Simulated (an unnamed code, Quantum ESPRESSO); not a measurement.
# 1T-CdF2, 2 layers, AB stacking in a field-effect set-up, part 2 of 8

Aim: where the induced charge goes and how the bands change when 1T-CdF2, 2 layers, AB stacking is doped by a gate.

Quantum ESPRESSO 7.5; plane-wave DFT, PBE, GBRV ultrasoft pseudopotentials; geometry by the unnamed code with PAW datasets.

So far: Starting point; Geometry from the unnamed code.

## 3. SCF with pw.x: neutral sheet, no gate

The neutral sheet is the reference for densities and bands.

Level of this step: plane-wave DFT, PBE, GBRV ultrasoft pseudopotentials (Quantum ESPRESSO 7.5).

File g0.in:

```
&control
  prefix = 'g0'
  outdir = './out'
  pseudo_dir = './pseudo'
  calculation = 'scf'
  tprnfor = .true.
  tefield = .true.
  dipfield = .true.
/
&system
  ibrav = 0
  nat = 6
  ntyp = 2
  ecutwfc = 40
  ecutrho = 200
  occupations = 'smearing'
  smearing = 'fd'
  degauss = 0.004
  edir = 3
  emaxpos = 0.181542
  eopreg = 0.01
  eamp = 0.0
  nbnd = 32
/
&electrons
  conv_thr = 1e-07
  mixing_beta = 0.4
  electron_maxstep = 120
  mixing_mode = 'local-TF'
/
ATOMIC_SPECIES
  F   18.9984  f_pbe_v1.4.uspp.F.UPF
  Cd  112.4140  cd_pbe_v1.uspp.F.UPF
CELL_PARAMETERS angstrom
  3.63092335103487 0.00000000000000 -0.00000000000000
  -1.81546167551744 3.14447186119032 -0.00000000000000
  -0.00000000000000 -0.00000000000000 29.96761579060000
ATOMIC_POSITIONS crystal
  F   0.666666666667 0.333333333333 0.410132113970
  Cd  -0.000000000000 0.000000000000 0.441622511800
  F   0.333333333333 0.666666666667 0.471863489303
  F   0.000000000000 -0.000000000000 0.528136519489
  Cd  0.333333333333 0.666666666667 0.558377479098
  F   0.666666666667 0.333333333333 0.589867886341
K_POINTS automatic
  12 12 1 0 0 0
```

Launch:

```bash
> OMP_NUM_THREADS=1 mpirun -n 4 pw.x -nk 4 -in g0.in > g0.out
```

Log:

```text
Program PWSCF v.7.5 starts
[citation notice left out]

     Parallel version (MPI & OpenMP), running on       4 processor cores
     Number of MPI processes:                 4
     Threads/MPI process:                     1

     MPI processes distributed on     1 nodes
[...]
Current dimensions of program PWSCF are:
     Max number of different atomic species (ntypx) = 10
     Max number of k-points (npk) =  40000
     Max angular momentum in pseudopotentials (lmaxx) =  4
     Presently no symmetry can be used with electric field

     K-points division:     npool     =       4
     Subspace diagonalization in iterative solution of the eigenvalue problem:
     a serial algorithm will be used

     G-vector sticks info
     --------------------
     sticks:   dense  smooth     PW     G-vecs:    dense   smooth      PW
     Sum         649     511    163               110403    78871   14693

     Using Slab Decomposition

     bravais-lattice index     =            0
     lattice parameter (alat)  =       6.8615  a.u.
     unit-cell volume          =    2308.9450 (a.u.)^3
     number of atoms/cell      =            6
     number of atomic types    =            2
     number of electrons       =        52.00
     number of Kohn-Sham states=           32
     kinetic-energy cutoff     =      40.0000  Ry
     charge density cutoff     =     200.0000  Ry
     scf convergence threshold =      1.0E-07
     mixing beta               =       0.4000
     number of iterations used =            8  local-TF  mixing
     Exchange-correlation= SLA  PW   PBE  PBE
                           (   1   4   3   4   0   0   0)

     celldm(1)=   6.861451  celldm(2)=   0.000000  celldm(3)=   0.000000
     celldm(4)=   0.000000  celldm(5)=   0.000000  celldm(6)=   0.000000

     crystal axes: (cart. coord. in units of alat)
               a(1) = (   1.000000   0.000000  -0.000000 )
               a(2) = (  -0.500000   0.866025  -0.000000 )
               a(3) = (  -0.000000  -0.000000   8.253442 )

     reciprocal axes: (cart. coord. in units 2 pi/alat)
               b(1) = (  1.000000  0.577350  0.000000 )
               b(2) = (  0.000000  1.154701  0.000000 )
               b(3) = (  0.000000  0.000000  0.121162 )

     PseudoPot. # 1 for F  read from file:
     ./pseudo/f_pbe_v1.4.uspp.F.UPF
     Pseudo is Ultrasoft, Zval =  7.0
     Generated by new atomic code, or converted to UPF format
     Using radial grid of  799 points,  4 beta functions with:
                l(1) =   0
                l(2) =   0
                l(3) =   1
                l(4) =   1
     Q(r) pseudized with  8 coefficients,  rinner =    0.950   0.950   0.950

     PseudoPot. # 2 for Cd read from file:
     ./pseudo/cd_pbe_v1.uspp.F.UPF
     Pseudo is Ultrasoft + core correction, Zval = 12.0
     Generated by new atomic code, or converted to UPF format
     Using radial grid of  889 points,  6 beta functions with:
                l(1) =   0
                l(2) =   0
                l(3) =   1
                l(4) =   1
                l(5) =   2
                l(6) =   2
     Q(r) pseudized with  6 coefficients,  rinner =    1.000   1.000   1.000
                                                       1.000   1.000

     atomic species   valence    mass     pseudopotential
     F                 7.00    18.99840     F ( 1.00)
     Cd               12.00   112.41400     Cd( 1.00)

     No symmetry found

   Cartesian axes

     site n.     atom                  positions (alat units)
         1        F      tau(   1) = (   0.5000000   0.2886751   3.3850017  )
         2        Cd     tau(   2) = (  -0.0000000   0.0000000   3.6449058  )
         3        F      tau(   3) = (  -0.0000000   0.5773503   3.8944980  )
         4        F      tau(   4) = (   0.0000000   0.0000000   4.3589442  )
         5        Cd     tau(   5) = (  -0.0000000   0.5773503   4.6085362  )
         6        F      tau(   6) = (   0.5000000   0.2886751   4.8684405  )

     number of k points=    74  Fermi-Dirac smearing, width (Ry)=  0.0040
                       cart. coord. in units 2pi/alat
        k(    1) = (   0.0000000   0.0000000   0.0000000), wk =   0.0138889
        k(    2) = (   0.0000000   0.0962250   0.0000000), wk =   0.0277778
        k(    3) = (   0.0000000   0.1924501   0.0000000), wk =   0.0277778
        k(    4) = (   0.0000000   0.2886751   0.0000000), wk =   0.0277778
        k(    5) = (   0.0000000   0.3849002   0.0000000), wk =   0.0277778
        k(    6) = (   0.0000000   0.4811252   0.0000000), wk =   0.0277778
        k(    7) = (   0.0000000  -0.5773503   0.0000000), wk =   0.0138889
        k(    8) = (   0.0833333   0.0481125   0.0000000), wk =   0.0277778
        k(    9) = (   0.0833333   0.1443376   0.0000000), wk =   0.0277778
        k(   10) = (   0.0833333   0.2405626   0.0000000), wk =   0.0277778
[...]
k(   74) = (  -0.5000000  -0.8660254   0.0000000), wk =   0.0138889

     Dense  grid:   110403 G-vectors     FFT dimensions: (  32,  32, 256)

     Smooth grid:    78871 G-vectors     FFT dimensions: (  27,  27, 240)

     Check: negative core charge=   -0.000001

     Initial potential from superposition of free atoms

     starting charge      50.9999, renormalised to      52.0000

     negative rho (up, down):  4.512E-02 0.000E+00

     Adding external electric field

     Computed dipole along edir(3) :
        Dipole               -0.0000 Ry au,         -0.0000 Debye
        Dipole field         -0.0000 Ry au,

        Potential amp.        0.0000 Ry
        Total length         56.0643 bohr

     Starting wfcs are   34 randomized atomic wfcs

     Self-consistent Calculation

     iteration #  1     ecut=    40.00 Ry     beta= 0.40
     Davidson diagonalization with overlap
     ethr =  1.00E-02,  avg # of iterations =  6.4

     Threshold (ethr) on eigenvalues was too large:
     Diagonalizing with lowered threshold

     Davidson diagonalization with overlap
     ethr =  5.11E-04,  avg # of iterations =  3.0

     negative rho (up, down):  4.412E-02 0.000E+00

     Adding external electric field

     Computed dipole along edir(3) :
        Dipole               -0.0101 Ry au,         -0.0257 Debye
        Dipole field         -0.0001 Ry au,

        Potential amp.        0.0062 Ry
[...]
total energy              =    -424.21737741 Ry
     estimated scf accuracy    <       0.00005736 Ry

     iteration # 11     ecut=    40.00 Ry     beta= 0.40
[...]
negative rho (up, down):  4.592E-02 0.000E+00

[...]
Dipole                0.0145 Ry au,          0.0370 Debye
[...]
total energy              =    -424.21737503 Ry
     estimated scf accuracy    <       0.00001671 Ry

     iteration # 12     ecut=    40.00 Ry     beta= 0.40
[...]
negative rho (up, down):  4.595E-02 0.000E+00

[...]
Dipole                0.0127 Ry au,          0.0324 Debye
[...]
total energy              =    -424.21737476 Ry
     estimated scf accuracy    <       0.00000893 Ry

     iteration # 13     ecut=    40.00 Ry     beta= 0.40
[...]
negative rho (up, down):  4.591E-02 0.000E+00

[...]
Dipole                0.0114 Ry au,          0.0289 Debye
[...]
total energy              =    -424.21737409 Ry
     estimated scf accuracy    <       0.00000638 Ry

     iteration # 14     ecut=    40.00 Ry     beta= 0.40
[...]
negative rho (up, down):  4.578E-02 0.000E+00

[...]
Dipole                0.0081 Ry au,          0.0205 Debye
[...]
total energy              =    -424.21737211 Ry
     estimated scf accuracy    <       0.00000501 Ry

     iteration # 15     ecut=    40.00 Ry     beta= 0.40
[...]
negative rho (up, down):  4.550E-02 0.000E+00

[...]
Dipole                0.0049 Ry au,          0.0125 Debye
[...]
total energy              =    -424.21737061 Ry
     estimated scf accuracy    <       0.00000298 Ry

     iteration # 16     ecut=    40.00 Ry     beta= 0.40
[...]
negative rho (up, down):  4.536E-02 0.000E+00

[...]
Dipole                0.0024 Ry au,          0.0060 Debye
[...]
total energy              =    -424.21737108 Ry
     estimated scf accuracy    <       0.00000134 Ry

     iteration # 17     ecut=    40.00 Ry     beta= 0.40
[...]
negative rho (up, down):  4.530E-02 0.000E+00

[...]
Dipole                0.0007 Ry au,          0.0017 Debye
[...]
total energy              =    -424.21737086 Ry
     estimated scf accuracy    <       0.00000083 Ry

     iteration # 18     ecut=    40.00 Ry     beta= 0.40
[...]
negative rho (up, down):  4.530E-02 0.000E+00

[...]
Dipole                0.0008 Ry au,          0.0020 Debye
[...]
total energy              =    -424.21737084 Ry
     estimated scf accuracy    <       0.00000026 Ry

     iteration # 19     ecut=    40.00 Ry     beta= 0.40
[...]
negative rho (up, down):  4.533E-02 0.000E+00

[...]
Dipole                0.0002 Ry au,          0.0005 Debye
[...]
End of self-consistent calculation

          k = 0.0000 0.0000 0.0000 (  9751 PWs)   bands (ev):

   -26.1726 -25.7811 -25.3368 -25.2498 -11.0988 -11.0988 -10.9904 -10.9904
   -10.8501 -10.2868 -10.0456 -10.0456 -10.0315 -10.0315  -7.6802  -7.0828
    -7.0425  -7.0425  -6.7029  -6.7021  -6.7021  -6.1928  -5.7209  -5.7209
    -5.6616  -5.6616  -2.1512  -0.8904   1.9559   2.5301   2.5734   3.0768

          k = 0.0000 0.0962 0.0000 (  9762 PWs)   bands (ev):

   -26.1571 -25.7730 -25.3387 -25.2587 -11.0701 -11.0477 -10.9714 -10.9565
   -10.8055 -10.2712 -10.0783 -10.0627 -10.0416 -10.0319  -7.8447  -7.0801
    -7.0780  -6.9768  -6.9600  -6.7271  -6.5530  -6.1831  -5.7992  -5.7362
    -5.7263  -5.6677  -1.9343  -0.7455   2.0743   2.6287   2.6805   3.1763

          k = 0.0000 0.1925 0.0000 (  9836 PWs)   bands (ev):

   -26.1133 -25.7522 -25.3440 -25.2829 -10.9926 -10.9267 -10.8828 -10.8635
   -10.6922 -10.2461 -10.1506 -10.0899 -10.0670 -10.0395  -8.1372  -7.3586
    -7.1906  -7.0828  -6.8904  -6.8151  -6.5001  -6.2134  -5.9745  -5.8517
    -5.7637  -5.6744  -1.3553  -0.3389   2.4116   2.9200   3.0000   3.4705

          k = 0.0000 0.2887 0.0000 (  9844 PWs)   bands (ev):

   -26.0493 -25.7287 -25.3508 -25.3147 -10.8931 -10.8314 -10.7393 -10.6678
   -10.5649 -10.2808 -10.1771 -10.0946 -10.0605 -10.0366  -8.3831  -7.7134
    -7.3812  -7.2499  -6.9789  -6.9764  -6.5455  -6.3092  -6.1006  -5.8920
    -5.7758  -5.6604  -0.5582   0.2574   2.9256   3.3863   3.5284   3.9463

          k = 0.0000 0.3849 0.0000 (  9888 PWs)   bands (ev):

   -25.9770 -25.7156 -25.3577 -25.3430 -10.8120 -10.7639 -10.6312 -10.6219
   -10.3690 -10.1893 -10.1611 -10.0459 -10.0116  -9.9979  -8.5256  -8.0147
    -7.6162  -7.5394  -7.2880  -7.1898  -6.6673  -6.2413  -6.1832  -5.8804
    -5.7677  -5.6262   0.3241   0.9399   3.5358   3.9714   4.2529   4.5404

          k = 0.0000 0.4811 0.0000 (  9882 PWs)   bands (ev):

   -25.9128 -25.7206 -25.3636 -25.3589 -10.7756 -10.7714 -10.6860 -10.5735
   -10.1691 -10.0913 -10.0080  -9.9573  -9.9411  -9.9322  -8.5603  -8.2759
    -7.8223  -7.7876  -7.6375  -7.3753  -6.7446  -6.2456  -6.1338  -5.8789
    -5.7528  -5.5925   1.1509   1.5468   3.8470   4.1436   4.6129   5.1288

[...]
the Fermi energy is    -3.8357 ev

!    total energy              =    -424.21737079 Ry
     estimated scf accuracy    <       0.00000006 Ry
     smearing contrib. (-TS)   =      -0.00000000 Ry
     internal energy E=F+TS    =    -424.21737079 Ry

     The total energy is F=E-TS. E is the sum of the following terms:
     one-electron contribution =   -4888.18377609 Ry
     hartree contribution      =    2468.67538435 Ry
     xc contribution           =    -116.39786356 Ry
     ewald contribution        =    2111.68888451 Ry
     electric field correction =       0.00000000 Ry

     convergence has been achieved in  19 iterations

     negative rho (up, down):  4.533E-02 0.000E+00

     Forces acting on atoms (cartesian axes, Ry/au):

     atom    1 type  1   force =    -0.00000033    0.00000051   -0.00187884
     atom    2 type  2   force =     0.00000010   -0.00000014   -0.00332798
     atom    3 type  1   force =     0.00000016   -0.00000031    0.00060060
     atom    4 type  1   force =    -0.00000020    0.00000032   -0.00071064
     atom    5 type  2   force =     0.00000079   -0.00000036    0.00363328
     atom    6 type  1   force =    -0.00000053   -0.00000002    0.00168358

     Total force =     0.005613     Total SCF correction =     0.000864
     SCF correction compared to forces is large: reduce conv_thr to get better values

[...]
=------------------------------------------------------------------------------=
   JOB DONE.
=------------------------------------------------------------------------------=
[key lines of the parts left out:]
Dipole field          0.0000 Ry au,
```

Read from the output:

| Item | Value |
| --- | --- |
| free energy | -5771.7714 eV |
| Fermi energy | -3.836 eV |
| dipole along the normal | 1.04e-4 e·Å |
| valence top, on the run's zero | -5.579 eV |
| conduction bottom, on the run's zero | -2.151 eV |
| gap by band count | 3.428 eV |

The run needed 19 iterations to bring the estimated error under 1e-07 Ry.

## 4. Valence density

plot_num = 0 writes the valence density.

File g0.rho.in:

```
&inputpp
  prefix = 'g0'
  outdir = './out'
  filplot = 'g0.rho.dat'
  plot_num = 0
/
```

Launch:

```bash
> OMP_NUM_THREADS=1 mpirun -n 4 pp.x -in g0.rho.in > g0.rho.out
```

Log:

```text
[banner, memory and clock lines left out]
Program POST-PROC v.7.5 starts

          URL

     ./out/g0.save/

     IMPORTANT: XC functional enforced from input :
     Exchange-correlation= PBE
                           (   1   4   3   4   0   0   0)
     Any further DFT definition will be discarded
     Please, verify this is what you really want

     Check: negative core charge=   -0.000001

     negative rho (up, down):  4.533E-02 0.000E+00

     Adding external electric field

     Computed dipole along edir(3) :
        Dipole                0.0002 Ry au,          0.0005 Debye
        Dipole field          0.0000 Ry au,

        Potential amp.       -0.0001 Ry
        Total length         56.0643 bohr

     Calling punch_plot, plot_num =   0
     Writing data to file  g0.rho.dat
     Message from routine chdens:
     namelist plot not found or invalid, exiting
```

Read from the output:

* electrons by integration: 52.00 e

The valence density, planar mean oscillates, so the rows of the table below give means over windows of 1 Å about each position, cut where the curve ends. Its maxima inside the range that stand out by 2 % of the span (Å: e/Å³): 12.3: 0.862, 13.0: 0.899, 13.5: 0.915, 14.0: 0.886, 15.9: 0.886, 16.5: 0.915, 17.0: 0.899, 17.7: 0.862. Its minima: 12.6: 0.743, 13.2: 0.875, 13.8: 0.792, 15.0: 0.125, 16.2: 0.792, 16.7: 0.875, 17.3: 0.743.

Mean over planes. Valence density, planar mean against z; means over each step:

```csv
z (Å),"valence density, planar mean (e/Å³)"
9,1.4e-5
10,4.5e-4
11,0.0190
12,0.512
13,0.846
14,0.789
15,0.237
16,0.802
17,0.844
18,0.488
19,0.0164
20,4.1e-4
21,1.2e-5
```

Valence density in the ca plane at fractional y = 0.000, with atoms of Cd and F within 0.2 Å of it. It is the smooth field of the valence electrons, not physical close to the nuclei.

Ten steps, logarithmic in the rise over the least value, from '0' (0 e/Å³) to '9' (12 e/Å³), each cell a mean:
```
00000000000000000000136887422589631000000000
00000000000000000000124664211245421000000000
00000000000000000000112222110112221110000000
00000000000000000000111111111001222221000000
00000000000000000000111111211001222221000000
00000000000000000000111111110011222211000000
00000000000000000000013443211133221100000000
00000000000000000000135776311467531000000000
00000000000000000000147768422699741000000000
```
Columns run along c (16.0 Å, from fractional 0.16 to 0.69 of the cell), rows up along a (3.6 Å). Atoms in or near the plane, at fractional coordinates: Cd at (0.44, 0.00), F at (0.53, 0.00).

## 5. Electrostatic potential

The neutral sheet's potential is written as the reference.

File g0.pot.in:

```
&inputpp
  prefix = 'g0'
  outdir = './out'
  filplot = 'g0.pot.dat'
  plot_num = 11
/
```

Launch:

```bash
> OMP_NUM_THREADS=1 mpirun -n 4 pp.x -in g0.pot.in > g0.pot.out
```

(Continued in part 3 of 8.)

[Logs are printed without paths, hosts, clocks, repeated set-up lines and the standing remarks that a program may print on its own settings, such as how far it seeks lower states.]

[Hosts, paths, dates, database ids (printed as entryN), source tags and the programs' standing remarks are cut or masked in the printed files.]

[Maps of the electrostatic potential energy from the unnamed code leave out the sawtooth potential of an applied field or a dipole correction, so their vacuum need not be flat; planar profiles and work functions include it.]
